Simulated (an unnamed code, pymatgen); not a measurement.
# Simulating diffraction from BaCuSCl

Aim: the powder lines of BaCuSCl, from the structure by a short script. A made-up structure: cell and coordinates come from a PBE relaxation of a made-up starting structure.

Library: pymatgen 2026.9.24; kinematic powder X-ray diffraction, neutral independent atoms without anomalous dispersion, Lorentz-polarisation factor of an unpolarised beam without monochromator. For the neutron runs: kinematic powder neutron diffraction, constant wavelength, bound coherent scattering lengths of natural elements, Lorentz factor 1/(sin² θ cos θ), nuclear scattering alone.

## Run 1: Cu Kα (mean) X-rays, λ = 1.54184 Å

Contents of sample.cif:

```cif
data_sample
_cell_length_a 4.54194
_cell_length_b 4.54194
_cell_length_c 9.23264
_cell_angle_alpha 90.0000
_cell_angle_beta 90.0000
_cell_angle_gamma 90.0000
_space_group_name_H-M_alt 'P4/nmm'
_space_group_IT_number 129
loop_
_space_group_symop_operation_xyz
  'x,y,z'
  '-y+1/2,x+1/2,z'
  '-x,-y,z'
  'y+1/2,-x+1/2,z'
  'x+1/2,-y+1/2,-z'
  '-y,-x,-z'
  '-x+1/2,y+1/2,-z'
  'y,x,-z'
  '-x+1/2,-y+1/2,-z'
  'y,-x,-z'
  'x+1/2,y+1/2,-z'
  '-y,x,-z'
  '-x,y,z'
  'y+1/2,x+1/2,z'
  'x,-y,z'
  '-y+1/2,-x+1/2,z'
loop_
_atom_site_label
_atom_site_type_symbol
_atom_site_fract_x
_atom_site_fract_y
_atom_site_fract_z
_atom_site_occupancy
  Ba1 Ba 0.500000 0.000000 0.21989 1
  Cu1 Cu 0.000000 0.000000 0.500000 1
  Cl1 Cl 0.000000 0.000000 0.000000 1
  S1 S 0.500000 0.000000 0.61144 1
```

File run.py:

```python
from pymatgen.analysis.diffraction.xrd import XRDCalculator
from pymatgen.io.cif import CifParser

s = CifParser("sample.cif", occupancy_tolerance=1.01).parse_structures(primitive=False)[0]
print(s.composition.formula, "|", len(s), "sites | density %.3f g/cm^3" % s.density)
calc = XRDCalculator(wavelength="CuKa")
pat = calc.get_pattern(s, two_theta_range=(5, 60))
print("two_theta,d_spacing,intensity,reflections")
for tt, d, i, hkls in zip(pat.x, pat.d_hkls, pat.y, pat.hkls):
    if i < 1:
        continue
    print(f"{tt:.3f},{d:.4f},{i:.2f}," + " ".join("(" + " ".join(map(str, h["hkl"])) + ")x%d" % h["multiplicity"] for h in hkls))
```

```console
$ python run.py
```

```text
Ba2 Cu2 S2 Cl2 | 8 sites | density 4.680 g/cm^3
two_theta,d_spacing,intensity,reflections
9.579,9.2326,10.81,(0 0 1)x2
21.808,4.0755,70.90,(1 0 1)x8
27.550,3.2376,24.03,(1 0 2)x8
27.778,3.2116,6.03,(1 1 0)x4
29.014,3.0775,5.76,(0 0 3)x2
29.446,3.0334,2.99,(1 1 1)x8
34.005,2.6364,100.00,(1 1 2)x8
35.226,2.5478,35.75,(1 0 3)x8
39.023,2.3082,9.92,(0 0 4)x2
39.689,2.2710,47.31,(2 0 0)x4
40.924,2.2052,1.45,(2 0 1)x8
44.006,2.0577,6.21,(1 0 4)x8
45.736,1.9838,20.69,(2 1 1)x16
48.995,1.8592,8.98,(2 1 2)x16
49.353,1.8465,1.77,(0 0 5)x2
49.907,1.8273,5.48,(2 0 3)x8
53.575,1.7106,4.21,(1 0 5)x8
54.098,1.6953,20.05,(2 1 3)x16
56.879,1.6188,12.63,(2 0 4)x8
57.381,1.6058,15.21,(2 2 0)x4
57.578,1.6008,12.74,(1 1 5)x8
```

It took 1.4 s on 4 threads of Arm Neoverse V1, on a shared host, peak memory 0.17 GiB.

21 lines are printed; the strongest is 112 at 34.01° (d = 2.636 Å).

## Run 2: Cu Kα (mean) X-rays, λ = 1.54184 Å

Changes to sample.cif:

```diff
@@ -35 +35,2 @@
-  Ba1 Ba 0.500000 0.000000 0.21989 1
+  Ba1 Ba 0.500000 0.000000 0.21989 0.9
+  Mg1 Mg 0.500000 0.000000 0.21989 0.1
```

```console
$ python run.py
```

```text
Ba1.8 Mg0.2 Cu2 S2 Cl2 | 8 sites | density 4.483 g/cm^3
two_theta,d_spacing,intensity,reflections
9.579,9.2326,13.28,(0 0 1)x2
21.808,4.0755,63.27,(1 0 1)x8
27.550,3.2376,23.88,(1 0 2)x8
27.778,3.2116,4.46,(1 1 0)x4
29.014,3.0775,5.51,(0 0 3)x2
29.446,3.0334,2.87,(1 1 1)x8
34.005,2.6364,100.00,(1 1 2)x8
35.226,2.5478,34.29,(1 0 3)x8
39.023,2.3082,9.90,(0 0 4)x2
39.689,2.2710,47.78,(2 0 0)x4
40.924,2.2052,1.77,(2 0 1)x8
44.006,2.0577,5.61,(1 0 4)x8
45.736,1.9838,18.52,(2 1 1)x16
48.574,1.8743,1.51,(1 1 4)x8
48.995,1.8592,8.88,(2 1 2)x16
49.353,1.8465,1.62,(0 0 5)x2
49.907,1.8273,5.27,(2 0 3)x8
53.575,1.7106,3.98,(1 0 5)x8
54.098,1.6953,19.19,(2 1 3)x16
56.879,1.6188,12.57,(2 0 4)x8
57.381,1.6058,15.33,(2 2 0)x4
57.578,1.6008,12.57,(1 1 5)x8
```

It took 1.4 s on 4 threads of Arm Neoverse V1, with other jobs on the host, peak memory 0.17 GiB.

22 lines are printed; the strongest is 112 at 34.01° (d = 2.636 Å), with Mg in place of Ba, at the fixed cell, x = 0.1.

## Run 3: Cu Kα (mean) X-rays, λ = 1.54184 Å

Changes to sample.cif:

```diff
@@ -35,2 +35,2 @@
-  Ba1 Ba 0.500000 0.000000 0.21989 0.9
-  Mg1 Mg 0.500000 0.000000 0.21989 0.1
+  Ba1 Ba 0.500000 0.000000 0.21989 0.6
+  Mg1 Mg 0.500000 0.000000 0.21989 0.4
```

```console
$ python run.py
```

```text
Ba1.2 Mg0.8 Cu2 S2 Cl2 | 8 sites | density 3.892 g/cm^3
two_theta,d_spacing,intensity,reflections
9.579,9.2326,24.42,(0 0 1)x2
19.227,4.6163,3.10,(0 0 2)x2
21.808,4.0755,39.14,(1 0 1)x8
27.550,3.2376,23.33,(1 0 2)x8
29.014,3.0775,4.62,(0 0 3)x2
29.446,3.0334,2.48,(1 1 1)x8
34.005,2.6364,100.00,(1 1 2)x8
35.226,2.5478,29.22,(1 0 3)x8
39.023,2.3082,9.81,(0 0 4)x2
39.689,2.2710,49.52,(2 0 0)x4
40.924,2.2052,3.23,(2 0 1)x8
44.006,2.0577,3.70,(1 0 4)x8
45.736,1.9838,11.65,(2 1 1)x16
48.574,1.8743,4.78,(1 1 4)x8
48.995,1.8592,8.54,(2 1 2)x16
49.353,1.8465,1.13,(0 0 5)x2
49.907,1.8273,4.52,(2 0 3)x8
53.575,1.7106,3.19,(1 0 5)x8
54.098,1.6953,16.19,(2 1 3)x16
56.879,1.6188,12.36,(2 0 4)x8
57.381,1.6058,15.75,(2 2 0)x4
57.578,1.6008,11.95,(1 1 5)x8
58.325,1.5821,1.07,(2 2 1)x8
```

Run time: 1.4 s on 4 threads of Arm Neoverse V1, on a shared host, peak memory 0.17 GiB.

23 lines are printed; the strongest is 112 at 34.01° (d = 2.636 Å), with Mg in place of Ba, at the fixed cell, x = 0.4.

## Run 4: Cu Kα (mean) X-rays, λ = 1.54184 Å

Changes to sample.cif:

```diff
@@ -35,2 +35,2 @@
-  Ba1 Ba 0.500000 0.000000 0.21989 0.6
-  Mg1 Mg 0.500000 0.000000 0.21989 0.4
+  Ba1 Ba 0.500000 0.000000 0.21989 0.5
+  Mg1 Mg 0.500000 0.000000 0.21989 0.5
```

```console
$ python run.py
```

```text
Ba1 Mg1 Cu2 S2 Cl2 | 8 sites | density 3.695 g/cm^3
two_theta,d_spacing,intensity,reflections
9.579,9.2326,29.95,(0 0 1)x2
19.227,4.6163,5.93,(0 0 2)x2
21.808,4.0755,30.93,(1 0 1)x8
27.550,3.2376,23.11,(1 0 2)x8
29.014,3.0775,4.28,(0 0 3)x2
29.446,3.0334,2.32,(1 1 1)x8
34.005,2.6364,100.00,(1 1 2)x8
35.226,2.5478,27.27,(1 0 3)x8
39.023,2.3082,9.77,(0 0 4)x2
39.689,2.2710,50.24,(2 0 0)x4
40.924,2.2052,3.96,(2 0 1)x8
44.006,2.0577,3.03,(1 0 4)x8
44.459,2.0377,1.96,(2 0 2)x8
45.736,1.9838,9.30,(2 1 1)x16
48.574,1.8743,6.65,(1 1 4)x8
48.995,1.8592,8.40,(2 1 2)x16
49.907,1.8273,4.23,(2 0 3)x8
53.575,1.7106,2.90,(1 0 5)x8
54.098,1.6953,15.04,(2 1 3)x16
56.879,1.6188,12.27,(2 0 4)x8
57.381,1.6058,15.92,(2 2 0)x4
57.578,1.6008,11.71,(1 1 5)x8
58.325,1.5821,1.31,(2 2 1)x8
```

It took 1.4 s on 4 threads of Arm Neoverse V1, on a shared host, peak memory 0.17 GiB.

23 lines are printed; the strongest is 112 at 34.01° (d = 2.636 Å), with Mg in place of Ba, at the fixed cell, x = 0.5.

## Run 5: neutrons of λ = 1.5402 Å

Changes to sample.cif:

```diff
@@ -35,2 +35 @@
-  Ba1 Ba 0.500000 0.000000 0.21989 0.5
-  Mg1 Mg 0.500000 0.000000 0.21989 0.5
+  Ba1 Ba 0.500000 0.000000 0.21989 1
```

Contents of run.py:

```python
from pymatgen.analysis.diffraction.neutron import NDCalculator
from pymatgen.io.cif import CifParser

s = CifParser("sample.cif", occupancy_tolerance=1.01).parse_structures(primitive=False)[0]
print(s.composition.formula, "|", len(s), "sites | density %.3f g/cm^3" % s.density)
calc = NDCalculator(wavelength=1.5402)
pat = calc.get_pattern(s, two_theta_range=(5, 70))
rows = sorted(zip(pat.y, pat.x, pat.d_hkls, pat.hkls), key=lambda r: -r[0])[:25]
print("the strongest lines\n     I   2theta       d  hkl")
for i, tt, d, hkls in rows:
    print("%6.1f %8.3f %7.4f  " % (i, tt, d) + " ".join("(" + " ".join(map(str, h["hkl"])) + ")x%d" % h["multiplicity"] for h in hkls))
```

```console
$ python run.py
```

```text
Ba2 Cu2 S2 Cl2 | 8 sites | density 4.680 g/cm^3
the strongest lines
     I   2theta       d  hkl
 100.0   33.968  2.6364  (1 1 2)x8
  62.6   68.323  1.3714  (3 1 2)x16
  51.8   39.645  2.2710  (2 0 0)x4
  30.4   48.519  1.8743  (1 1 4)x8
  29.8   67.413  1.3877  (1 1 6)x8
  29.6   56.813  1.6188  (2 0 4)x8
  27.7   57.314  1.6058  (2 2 0)x4
  27.4   19.206  4.6163  (0 0 2)x2
  22.7   44.410  2.0377  (2 0 2)x8
  14.1   38.980  2.3082  (0 0 4)x2
  13.9   27.748  3.2116  (1 1 0)x4
  13.5   61.029  1.5167  (2 2 2)x8
   9.2   35.187  2.5478  (1 0 3)x8
   8.7   54.035  1.6953  (2 1 3)x16
   7.0   27.521  3.2376  (1 0 2)x8
   6.4   64.847  1.4363  (3 1 0)x8
   5.4   65.030  1.4327  (2 0 5)x8
   5.0   21.784  4.0755  (1 0 1)x8
   4.9   48.939  1.8592  (2 1 2)x16
   3.8   60.061  1.5388  (0 0 6)x2
   3.0   69.066  1.3585  (3 0 3)x8
   2.7   29.414  3.0334  (1 1 1)x8
   2.5   45.685  1.9838  (2 1 1)x16
   2.1   68.614  1.3663  (2 1 5)x16
   2.1   57.511  1.6008  (1 1 5)x8
```

Run time: 1.4 s on 4 threads of Arm Neoverse V1, with other jobs on the host, peak memory 0.17 GiB.

25 lines are printed; the strongest is 112 at 33.97° (d = 2.636 Å).

**Reading.** The cell of run 1 is tetragonal, P4/nmm. In the true structure no condition holds for general hkl: the lattice is primitive. Further conditions: hk0: h+k=2n (conditions on zones mark glide planes, those on rows screw axes). Absences alone leave P4/n and P4/nmm; intensities must choose among them.

[Logs are printed without paths, hosts, clocks, repeated set-up lines and the standing remarks that a program may print on its own settings, such as how far it seeks lower states.]

[A formula made up here can match a known compound.]
